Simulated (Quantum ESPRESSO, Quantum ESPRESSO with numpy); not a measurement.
# Strain and the band edges of ZrC (invented, zincblende type), part 2 of 2

Aim: how do the band edges of ZrC (invented, zincblende type) move and split under small strains? The cell was relaxed beforehand at this level; its volume lies 28.0 % under that of the starting entry.

Quantum ESPRESSO 7.5; DFT PBE, scalar-relativistic, plane waves, PseudoDojo stringent norm-conserving pseudopotentials.

So far. Step 10 (Ground state of the strained cell: along z, -1 %): The run ends at a pressure of 1.39 GPa.

## Step 13: Strained cell: shear along [111], +1 %

Contents of bands.in:

```
&control
  verbosity = 'high'
   calculation = 'bands'
   prefix = 'x'
   outdir = './tmp'
   pseudo_dir = './pseudo'
/
&system
  nbnd = 15
   ibrav = 0
   nat = 2
   ntyp = 2
   ecutwfc = 82.0
   occupations = 'fixed'
/
&electrons
  diago_full_acc = .true.
  diago_thr_init = 1.0d-9
   conv_thr = 1.0d-10
   mixing_beta = 0.7
   electron_maxstep = 100
/
ATOMIC_SPECIES
 Zr     91.2240  Zr.upf
 C      12.0110  C.upf
CELL_PARAMETERS angstrom
     0.050916722    2.571294475    2.571294475
     2.571294475    0.050916722    2.571294475
     2.571294475    2.571294475    0.050916722
ATOMIC_POSITIONS crystal
 Zr     0.001465223   0.001465223   0.001465223
 C      0.248534777   0.248534777   0.248534777
K_POINTS crystal
 18
   0.000000000 -0.407232543  0.407232543 1
  -0.407232543  0.000000000  0.407232543 1
  -0.407232543  0.407232543  0.000000000 1
  -0.407232543  0.185534914 -0.407232543 1
  -0.407232543 -0.407232543  0.185534914 1
   0.185534914 -0.407232543 -0.407232543 1
  -0.095348746 -0.443939917  0.348591172 1
  -0.443939917 -0.095348746  0.348591172 1
  -0.095348746  0.348591172 -0.443939917 1
  -0.443939917  0.348591172 -0.095348746 1
   0.348591172 -0.095348746 -0.443939917 1
   0.348591172 -0.443939917 -0.095348746 1
   0.000000000  0.417706082  0.417706082 1
   0.417706082  0.000000000  0.417706082 1
   0.417706082  0.417706082  0.000000000 1
   0.000000000  0.500000000  0.500000000 1
   0.500000000  0.000000000  0.500000000 1
   0.500000000  0.500000000  0.000000000 1
```

Run with:

```console
OMP_NUM_THREADS=1 mpirun -n 4 pw.x -nk 4 -in bands.in > bands.out
```

Elapsed: 2.3 s, on 4 MPI ranks of Arm Neoverse V2, shared host; peak memory 0.33 GiB.

From the highest filled level of the list; bands 1 to 8 are filled. Levels at the listed points:

```csv
k1,k2,k3,band 6 (eV),band 7 (eV),band 8 (eV),band 9 (eV),band 10 (eV),band 11 (eV)
0,-0.4072,0.4072,-3.254,-0.4125,-0.2181,0.4725,3.681,4.077
-0.4072,0,0.4072,-3.254,-0.4125,-0.2181,0.4725,3.681,4.077
-0.4072,0.4072,0,-3.254,-0.4125,-0.2181,0.4725,3.681,4.077
-0.4072,0.1855,-0.4072,-3.268,-0.3258,-0.3239,0.4819,3.792,4.013
-0.4072,-0.4072,0.1855,-3.268,-0.3258,-0.3239,0.4819,3.792,4.013
0.1855,-0.4072,-0.4072,-3.268,-0.3258,-0.3239,0.4819,3.792,4.013
-0.0953,-0.4439,0.3486,-3.065,-0.8075,-0.0849,0.4649,3.327,4.333
-0.4439,-0.0953,0.3486,-3.065,-0.8075,-0.0849,0.4649,3.327,4.333
-0.0953,0.3486,-0.4439,-3.065,-0.8075,-0.0849,0.4649,3.327,4.333
-0.4439,0.3486,-0.0953,-3.065,-0.8075,-0.0849,0.4649,3.327,4.333
0.3486,-0.0953,-0.4439,-3.065,-0.8075,-0.0849,0.4649,3.327,4.333
0.3486,-0.4439,-0.0953,-3.065,-0.8075,-0.0849,0.4649,3.327,4.333
0,0.4177,0.4177,-3.641,-0.3168,-0.2429,0.6034,4.317,4.975
0.4177,0,0.4177,-3.641,-0.3168,-0.2429,0.6034,4.317,4.975
0.4177,0.4177,0,-3.641,-0.3168,-0.2429,0.6034,4.317,4.975
0,0.5,0.5,-3.659,-0.0766,0,0.6423,4.43,4.559
0.5,0,0.5,-3.659,-0.0766,0,0.6423,4.43,4.559
0.5,0.5,0,-3.659,-0.0766,0,0.6423,4.43,4.559
```

## Step 14: Ground state of the strained cell: shear along [111], -1 %

The cell differs from the one that the last finished run ended in (a 3.637 → 3.565 Å, b 3.637 → 3.565 Å, c 3.637 → 3.565 Å, α 58.7 → 61.3°, β 58.7 → 61.3°, γ 58.7 → 61.3°).

Contents of relax.in:

```
&control
   calculation = 'relax'
   prefix = 'x'
   outdir = './tmp'
   pseudo_dir = './pseudo'
   tprnfor = .true.
   tstress = .true.
   forc_conv_thr = 1.5d-04
   etot_conv_thr = 1.0d-06
   nstep = 40
/
&system
   ibrav = 0
   nat = 2
   ntyp = 2
   ecutwfc = 82.0
   occupations = 'fixed'
   nbnd = 10
/
&electrons
   conv_thr = 1.0d-10
   mixing_beta = 0.7
   electron_maxstep = 100
/
&ions
/
ATOMIC_SPECIES
 Zr     91.2240  Zr.upf
 C      12.0110  C.upf
CELL_PARAMETERS angstrom
    -0.050916722    2.520377753    2.520377753
     2.520377753   -0.050916722    2.520377753
     2.520377753    2.520377753   -0.050916722
ATOMIC_POSITIONS crystal
 Zr     0.000000000   0.000000000   0.000000000
 C      0.250000000   0.250000000   0.250000000
K_POINTS automatic
 8 8 8 0 0 0
```

Run with:

```console
OMP_NUM_THREADS=1 mpirun -n 4 pw.x -nk 4 -in relax.in > relax.out
```

It took 27 s on 4 MPI ranks; peak memory 0.33 GiB; 1.8 min of CPU time.

The relaxation ends 2.2 meV an atom lower, with a largest force of 3.0e-4 eV/Å.

## Step 15: Strained cell: shear along [111], -1 %

bands.in, as its differences from that of step 13:

```diff
@@ -26,8 +26,8 @@
 CELL_PARAMETERS angstrom
-     0.050916722    2.571294475    2.571294475
-     2.571294475    0.050916722    2.571294475
-     2.571294475    2.571294475    0.050916722
+    -0.050916722    2.520377753    2.520377753
+     2.520377753   -0.050916722    2.520377753
+     2.520377753    2.520377753   -0.050916722
 ATOMIC_POSITIONS crystal
- Zr     0.001465223   0.001465223   0.001465223
- C      0.248534777   0.248534777   0.248534777
+ Zr    -0.001671220  -0.001671220  -0.001671220
+ C      0.251671220   0.251671220   0.251671220
 K_POINTS crystal
```

Run with:

```console
OMP_NUM_THREADS=1 mpirun -n 4 pw.x -nk 4 -in bands.in > bands.out
```

It took 2.3 s on 4 MPI ranks; peak memory 0.33 GiB; 8.7 s of CPU time.

From the highest filled level of the list; bands 1 to 8 are filled. Levels at the listed points:

```csv
k1,k2,k3,band 6 (eV),band 7 (eV),band 8 (eV),band 9 (eV),band 10 (eV),band 11 (eV)
0,-0.4072,0.4072,-3.242,-0.3564,-0.2407,0.5031,3.756,4.103
-0.4072,0,0.4072,-3.242,-0.3564,-0.2407,0.5031,3.756,4.103
-0.4072,0.4072,0,-3.242,-0.3564,-0.2407,0.5031,3.756,4.103
-0.4072,0.1855,-0.4072,-3.229,-0.3646,-0.2239,0.507,3.759,4.047
-0.4072,-0.4072,0.1855,-3.229,-0.3646,-0.2239,0.507,3.759,4.047
0.1855,-0.4072,-0.4072,-3.229,-0.3646,-0.2239,0.507,3.759,4.047
-0.0953,-0.4439,0.3486,-3.049,-0.7833,-0.0805,0.5032,3.366,4.376
-0.4439,-0.0953,0.3486,-3.049,-0.7833,-0.0805,0.5032,3.366,4.376
-0.0953,0.3486,-0.4439,-3.049,-0.7833,-0.0805,0.5032,3.366,4.376
-0.4439,0.3486,-0.0953,-3.049,-0.7833,-0.0805,0.5032,3.366,4.376
0.3486,-0.0953,-0.4439,-3.049,-0.7833,-0.0805,0.5032,3.366,4.376
0.3486,-0.4439,-0.0953,-3.049,-0.7833,-0.0805,0.5032,3.366,4.376
0,0.4177,0.4177,-3.615,-0.2824,-0.2296,0.6307,4.341,5.009
0.4177,0,0.4177,-3.615,-0.2824,-0.2296,0.6307,4.341,5.009
0.4177,0.4177,0,-3.615,-0.2824,-0.2296,0.6307,4.341,5.009
0,0.5,0.5,-3.633,-0.0307,0,0.671,4.454,4.592
0.5,0,0.5,-3.633,-0.0307,0,0.671,4.454,4.592
0.5,0.5,0,-3.633,-0.0307,0,0.671,4.454,4.592
```

## Step 16: Deformation potentials

Levels of different cells share no zero. Differences between bands need none; single edges are taken against the potential at the nuclei and a deep semicore band.

This step: DFT PBE, scalar-relativistic, plane waves, PseudoDojo stringent norm-conserving pseudopotentials (Quantum ESPRESSO with numpy post-processing).

This step gave:

```
bulk modulus                            : 146.5 GPa
conduction volume potential             : 3.863 eV, from the deepest semicore band
valence volume potential                : 3.208 eV, from the deepest semicore band
C11                                     : 178.3 GPa
C12                                     : 130.2 GPa
C44                                     : 55 GPa
Ξu of the Δ valleys                     : -6.254 eV, Herring-Vogt Xi_u of that conduction valley
effective acoustic potentials           : 3.86 eV, electrons, as the scattering model takes them: the volume part, with a shear part where a uniaxial potential or b and d were obtained; below cubic symmetry the r.m.s. over the strain directions that were run, each counted once
volume deformation potential of the gap : 0.656 eV, dE_gap/dlnV
pressure coefficient of the gap         : -4.5 meV/GPa
```

Central differences at +-0.01; hydro per unit volume strain; trig: xy = yz = xz; mean over a degenerate set; potential at the nuclei: smooth potential under a Gaussian of 0.2 Å, mean over atoms; neither reference gives absolute potentials. Deformation, by row:

| strain | band | point | kx (Å⁻¹) | ky (Å⁻¹) | kz (Å⁻¹) | dE/d(strain), from the electrostatic potential at the nuclei (eV) | the same from the deepest semicore band (eV) | lowest branch less the mean (eV) | highest branch less the mean (eV) |
| --- | --- | --- | --- | --- | --- | --- | --- | --- | --- |
| hydro | conduction | (0,-0.59,-0.41) | -1.234 | -0.229 | 0.229 | 3.54 | 4.04 | - | - |
| hydro | conduction | (0.1,-0.56,-0.35) | -1.234 | -0.374 | 0.138 | 3.364 | 3.863 | - | - |
| hydro | conduction | Γ-X 0.84 | 1.031 | 0 | 0 | 3.201 | 3.701 | - | - |
| hydro | valence | X | -1.234 | 0 | 0 | 2.708 | 3.208 | 0 | 0 |
| zz | conduction | (0,-0.59,-0.41) | -1.234 | -0.229 | 0.229 | 4.635 | 5.132 | - | - |
| zz | conduction | (0,-0.59,-0.41) | -0.229 | 0.229 | -1.234 | 1.337 | 1.834 | - | - |
| zz | conduction | (0.1,-0.56,-0.35) | -1.234 | -0.374 | 0.138 | 3.054 | 3.551 | - | - |
| zz | conduction | (0.1,-0.56,-0.35) | -1.234 | 0.138 | -0.374 | 6.028 | 6.525 | - | - |
| zz | conduction | (0.1,-0.56,-0.35) | -0.374 | 0.138 | -1.234 | 1.004 | 1.501 | - | - |
| zz | conduction | Γ-X 0.84 | 1.031 | 0 | 0 | 5.289 | 5.786 | - | - |
| zz | conduction | Γ-X 0.84 | 0 | 0 | 1.031 | -0.966 | -0.469 | - | - |
| zz | valence | X | -1.234 | 0 | 0 | 1.643 | 2.14 | -1.959 | 1.959 |
| zz | valence | X | 0 | 0 | -1.234 | 4.859 | 5.356 | 0 | 0 |
| trig | conduction | (0,-0.59,-0.41) | -1.234 | -0.229 | 0.229 | -0.298 | -0.289 | - | - |
| trig | conduction | (0,-0.59,-0.41) | 0.229 | -1.234 | 0.229 | -0.024 | -0.015 | - | - |
| trig | conduction | (0.1,-0.56,-0.35) | -1.234 | -0.374 | 0.138 | -0.681 | -0.672 | - | - |
| trig | conduction | Γ-X 0.84 | 1.031 | 0 | 0 | -0.134 | -0.125 | - | - |
| trig | valence | X | -1.234 | 0 | 0 | 0.084 | 0.093 | -2.683 | 2.683 |

One per cent more volume, by uniform scaling, moves the gap of 0.48 eV by +7 meV.

## Step 17: Outcome

| Property | Result |
| --- | --- |
| bulk modulus | 146.5 GPa |
| conduction volume potential | 3.863 eV, from the deepest semicore band |
| valence volume potential | 3.208 eV, from the deepest semicore band |
| C11 | 178.3 GPa |
| C12 | 130.2 GPa |
| C44 | 55 GPa |
| Ξu of the Δ valleys | -6.254 eV, Herring-Vogt Xi_u of that conduction valley |
| effective acoustic potentials | 3.86 eV, electrons, as the scattering model takes them: the volume part, with a shear part where a uniaxial potential or b and d were obtained; below cubic symmetry the r.m.s. over the strain directions that were run, each counted once |
| volume deformation potential of the gap | 0.656 eV, dE_gap/dlnV |
| pressure coefficient of the gap | -4.5 meV/GPa |

The gap changes by 0.66 eV per unit of uniform volume strain, and by -4 meV per GPa of hydrostatic pressure. Uniform shrinking of the cell narrows the gap. Strain of the matching symmetry splits the higher Γ–X valleys, which are nearly empty at low doping. Differences between bands need no reference. Shifts of a single edge depend on the reference, and neither one used here is absolute. Spin–orbit coupling is left out, which can shift and split bands of the heavier elements. The structure was built on a prototype and is not known to exist; its stability against other structures was not tested.

[Launcher and loader lines and one remark on files are left out of these logs.]

[Logs are printed without paths, hosts, clocks, repeated set-up lines and the standing remarks that a program may print on its own settings, such as how far it seeks lower states.]

[Hosts, paths, dates, database ids (printed as entryN), source tags and the programs' standing remarks are cut or masked in the printed files.]
